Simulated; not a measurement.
## Tl2AuF6 (started from the K2PtCl6 type) (Fm-3m): how robust is the cRPA U?

Aim: hold the target of a cRPA run on Tl2AuF6 (started from the K2PtCl6 type) (Fm-3m) and move one thing at a time.

Main program and level: unnamed code; constrained RPA on PBEsol, plane waves, PAW.

Most raw output is cut from this account.

The structure was built from a prototype and need not be the compound's stable phase.

In doubt: RPA on norm-conserving files with a d shell is listed as unsure (step 7), so the values of those runs are not to be relied on.

### Step 1. The starting structure

It takes space group Fm-3m (No. 225, cubic). Conventional cell: a = 8.550 Å, b = 8.550 Å, c = 8.550 Å, α = 90.00°, β = 90.00°, γ = 90.00°. Nearest to Tl lie 12 F at 3.03 Å. Nearest to Au lie 6 F at 2.01 Å. Nearest to F lie 1 Au at 2.01 Å. Farther neighbours and most contacts between anions are not listed.

As a file:

```cif
data_structure
_symmetry_space_group_name_H-M 'P 1'
_symmetry_Int_Tables_number 1
_cell_length_a 6.0460
_cell_length_b 6.0460
_cell_length_c 6.0460
_cell_angle_alpha 60.000
_cell_angle_beta 60.000
_cell_angle_gamma 60.000
_cell_volume 156.27
loop_
_atom_site_label
_atom_site_type_symbol
_atom_site_fract_x
_atom_site_fract_y
_atom_site_fract_z
_atom_site_occupancy
Tl1 Tl 0.25000 0.25000 0.25000 1
Tl2 Tl 0.75000 0.75000 0.75000 1
Au3 Au 0.00000 0.00000 0.00000 1
F4 F 0.23482 0.23482 0.76518 1
F5 F 0.76518 0.76518 0.23482 1
F6 F 0.23482 0.76518 0.23482 1
F7 F 0.76518 0.23482 0.76518 1
F8 F 0.76518 0.23482 0.23482 1
F9 F 0.23482 0.76518 0.76518 1
```

The structure was relaxed with PBEsol. The structure type comes from a generator and need not be one that this composition takes. The structure was generated from a model, not taken from a measurement. The runs that relaxed it are not among those shown. The program's search for lower electronic states was switched off, so nothing shows that the state found is the lowest. Spin-orbit coupling is left out unless a step names it. The default PAW set here is soft_2. Its files were made with PBE.

### Step 2. Base: Au eg, bands v1 to c1, 4×4×4 mesh, medium accuracy

Constrained RPA screens the interaction with every transition except those inside the target bands, which a later many-body model would treat itself.

Input file input.yaml:

```yaml
crystal:
  lattice:
    - [4.27515825, 0.0, 4.27515825]
    - [4.27515825, 4.27515825, 0.0]
    - [0.0, 4.27515825, 4.27515825]
  atoms:
    - { symbol: Tl, position: [0.25, 0.25, 0.25] }
    - { symbol: Tl, position: [0.75, 0.75, 0.75] }
    - { symbol: Au, position: [0.0, 0.0, 0.0] }
    - { symbol: F, position: [0.234818491, 0.234818491, 0.765181509] }
    - { symbol: F, position: [0.765181509, 0.765181509, 0.234818491] }
    - { symbol: F, position: [0.234818491, 0.765181509, 0.234818491] }
    - { symbol: F, position: [0.765181509, 0.234818491, 0.765181509] }
    - { symbol: F, position: [0.765181509, 0.234818491, 0.234818491] }
    - { symbol: F, position: [0.234818491, 0.765181509, 0.765181509] }
kpoints:
  mp_grid: { grid: [8, 8, 8] }
hamiltonian:
  xc: pbesol
scf:
  occupations: { method: gaussian, width: 0.08 }
  n_extra_bands: 19
  max_iter: 150
  lower_state_search: "off"
output:
  crpa:
    kmesh: [4, 4, 4]
    target_bands: [v1, c1]
    projections: [{ species: Au, l: d, shell: 5, orbitals: [dz2, dx2-y2] }]
  local_orbitals:
    kmesh: [8, 8, 8]
    orbitals: [{ species: Au, l: d, shell: 5, orbitals: [dz2, dx2-y2] }]
    window: { bands: [v1, c1] }
    seedname: lo
```

The run is started by

```console
dft run input.yaml --threads 4 --pin off --max-ram 14745MiB --backend cpu --events-out ev --progress --plain --runs-dir out
```

Wall time 2.1 min (4 threads of Arm Neoverse V1, shared host); peak memory 1.3 GiB; 8.1 min of CPU time.

This step gave:

```yaml
u: 4.080 eV
u_prime_inter_orbital: 3.342 eV
j: 0.3688 eV
bare_v: 10.86 eV
bare_j: 0.7750 eV
stated_bound_on_u: 0.004663 eV
u_over_bare_v: 0.3757
electrons_in_the_window: 1.0000
head_of_the_constrained_inverse_dielectric_matrix: 0.3302
least_eigenvalue_of_the_projection_s_overlap: 0.4250
target_functions: 2
bands_in_the_sums: 90
r_m_s_miss_of_the_model_bands: 3.90e-5 eV
width_of_the_target_bands: 0.4792 eV
weight_of_the_projected_orbitals_in_the_window: 0.4324
```

On the Au eg shell, screening brings the on-site interaction from 10.9 eV down to U = 4.08 eV.

### Step 3. Changed: 2×2×2 mesh

Edit input.yaml of step 2 so:

```diff
@@ -26,9 +26,4 @@
   crpa:
-    kmesh: [4, 4, 4]
+    kmesh: [2, 2, 2]
     target_bands: [v1, c1]
     projections: [{ species: Au, l: d, shell: 5, orbitals: [dz2, dx2-y2] }]
-  local_orbitals:
-    kmesh: [8, 8, 8]
-    orbitals: [{ species: Au, l: d, shell: 5, orbitals: [dz2, dx2-y2] }]
-    window: { bands: [v1, c1] }
-    seedname: lo
```

It took 22 s on 4 threads; peak memory 0.98 GiB.

This step gave:

```
U                                                 : 4.071 eV
U prime (inter-orbital)                           : 3.332 eV
J                                                 : 0.3696 eV
bare V                                            : 10.98 eV
bare J                                            : 0.7730 eV
stated bound on U                                 : 0.005183 eV
U over bare V                                     : 0.3707
electrons in the window                           : 1.0000
head of the constrained inverse dielectric matrix : 0.3161
least eigenvalue of the projection's overlap      : 0.4250
target functions                                  : 2
bands in the sums                                 : 90
width of the target bands                         : 0.4792 eV
weight of the projected orbitals in the window    : 0.4324
```

On the Au eg shell, screening brings the on-site interaction from 11.0 eV down to U = 4.07 eV.

### Step 4. Changed: smooth pair densities

Edit input.yaml of step 3 so:

```diff
@@ -26,4 +26,5 @@
   crpa:
-    kmesh: [2, 2, 2]
+    kmesh: [4, 4, 4]
     target_bands: [v1, c1]
     projections: [{ species: Au, l: d, shell: 5, orbitals: [dz2, dx2-y2] }]
+    pair_densities: pseudo
```

Run time: 1.9 min. Hardware: 4 threads; peak memory 1 GiB; 7.1 min of CPU time.

This step gave:

```yaml
u: 4.105 eV
u_prime_inter_orbital: 3.336 eV
j: 0.3842 eV
bare_v: 10.86 eV
bare_j: 0.7750 eV
stated_bound_on_u: 0.001842 eV
u_over_bare_v: 0.3780
electrons_in_the_window: 1.0000
head_of_the_constrained_inverse_dielectric_matrix: 0.3305
least_eigenvalue_of_the_projection_s_overlap: 0.4250
target_functions: 2
bands_in_the_sums: 90
width_of_the_target_bands: 0.4792 eV
weight_of_the_projected_orbitals_in_the_window: 0.4324
```

On the Au eg shell, screening brings the on-site interaction from 10.9 eV down to U = 4.10 eV.

### Step 5. Changed: sums over states

Edit input.yaml of step 4 so:

```diff
@@ -29,2 +29,4 @@
     projections: [{ species: Au, l: d, shell: 5, orbitals: [dz2, dx2-y2] }]
-    pair_densities: pseudo
+    accuracy: sum_over_states
+    n_empty_bands: 176
+    ecut_chi: 70
```

Wall time 47 s (4 threads); peak memory 1.5 GiB; 3.1 min of CPU time.

This variant gives U = 4.08 eV against 4.08 eV. It is a finite sum over empty states with no bound on its error and stays out of the table below.

### Step 6. Changed: a hybrid parent, which the program doesn't serve

This step: constrained RPA on HSE06, plane waves, PAW.

Edit input.yaml of step 5 so:

```diff
@@ -18,3 +18,3 @@
 hamiltonian:
-  xc: pbesol
+  xc: hse06
 scf:
@@ -29,4 +29 @@
     projections: [{ species: Au, l: d, shell: 5, orbitals: [dz2, dx2-y2] }]
-    accuracy: sum_over_states
-    n_empty_bands: 176
-    ecut_chi: 70
```

The job ended after 0.03 s (4 threads; peak memory 0.032 GiB).

The program refused the input before any cycle.

The program's message: “Error: output.crpa with hamiltonian.xc: <hybrid> — the cRPA pass is not lent the exchange term, and with exact exchange the velocity is complete only between two filled bands or a filled and an empty …”

The fault put into this input: a hybrid parent, which the program doesn't serve.

### Step 7. Changed: potentials

This step: constrained RPA on PBEsol, plane waves, norm-conserving pseudopotentials.

Edit input.yaml of step 6 so:

```diff
@@ -18,3 +18,4 @@
 hamiltonian:
-  xc: hse06
+  xc: pbesol
+  pseudopotentials: { kind: nc }
 scf:
```

The job ended after 5.7 min (4 threads; peak memory 3 GiB).

This step gave:

```
U                                                 : 4.080 eV
U prime (inter-orbital)                           : 3.344 eV
J                                                 : 0.3682 eV
bare V                                            : 10.87 eV
bare J                                            : 0.7748 eV
stated bound on U                                 : 0.01225 eV
U over bare V                                     : 0.3753
electrons in the window                           : 1.0000
head of the constrained inverse dielectric matrix : 0.3304
least eigenvalue of the projection's overlap      : 0.4256
target functions                                  : 2
bands in the sums                                 : 90
width of the target bands                         : 0.4716 eV
weight of the projected orbitals in the window    : 0.4329
```

On the Au eg shell, screening brings the on-site interaction from 10.9 eV down to U = 4.08 eV.

### Step 8. Changed: LDA

This step: constrained RPA on LDA, plane waves, PAW.

Edit input.yaml of step 7 so:

```diff
@@ -18,4 +18,3 @@
 hamiltonian:
-  xc: pbesol
-  pseudopotentials: { kind: nc }
+  xc: lda
 scf:
```

It took 1.9 min on 4 threads; peak memory 1.3 GiB; 7.4 min of CPU time.

Numbers from this step:

```
U                                                 : 4.025 eV
U prime (inter-orbital)                           : 3.291 eV
J                                                 : 0.3667 eV
bare V                                            : 10.85 eV
bare J                                            : 0.7743 eV
stated bound on U                                 : 0.004547 eV
U over bare V                                     : 0.3709
electrons in the window                           : 1.0000
head of the constrained inverse dielectric matrix : 0.3252
least eigenvalue of the projection's overlap      : 0.4252
target functions                                  : 2
bands in the sums                                 : 90
width of the target bands                         : 0.4943 eV
weight of the projected orbitals in the window    : 0.4327
```

On the Au eg shell, screening brings the on-site interaction from 10.9 eV down to U = 4.02 eV.

### Step 9. Side by side

Times are wall times on 4 threads of Arm Neoverse V1, shared host, good to a factor of about two.

```
                  run  bare V (eV)  U (eV)  J (eV)  bound on U (eV)  width (eV)     time
        target window        10.86   4.080   0.369           0.0047        0.48  2.1 min
           2×2×2 mesh        10.98   4.071   0.370           0.0052        0.48     22 s
smooth pair densities        10.86   4.105   0.384           0.0018        0.48  1.9 min
           potentials        10.87   4.080   0.368           0.0123        0.47  5.7 min
                  LDA        10.85   4.025   0.367           0.0045        0.49  1.9 min
```

### Step 10. What came out

| Quantity | Value |
| --- | --- |
| target window | U 4.08 eV, J 0.37 eV |
| 2×2×2 mesh | U 4.07 eV, J 0.37 eV |
| smooth pair densities | U 4.10 eV, J 0.38 eV |
| potentials | U 4.08 eV, J 0.37 eV |
| LDA | U 4.02 eV, J 0.37 eV |

What this shows: 2×2×2 mesh moves U by −0.01 eV (within the solver's bounds, for the mean over orbitals) at 0.17 times the time. Smooth pair densities moves U by +0.03 eV. Potentials moves U by +0.001 eV (within the solver's bounds, for the mean over orbitals) at 2.7 times the time. LDA moves U by −0.05 eV. The printed bound covers the solver alone, not the mesh, and no denser mesh than the base was run. The parent state is non-magnetic and the interaction static (zero frequency); U depends on the window and the orbitals, so it belongs to this model alone. Spin-orbit coupling, which is strong for atoms this heavy, is left out.

[Paths, hosts, dates, memory and timing lines, banners, echoed tables and standing remarks are left out of the program output.]

[Logs are printed without paths, hosts, clocks, repeated set-up lines and the standing remarks that a program may print on its own settings, such as how far it seeks lower states.]

[Runs of the session that timed out or met a known fault of the program may be left out.]

[Hosts, paths, dates, database ids (printed as entryN), source tags and the programs' standing remarks are cut or masked in the printed files.]
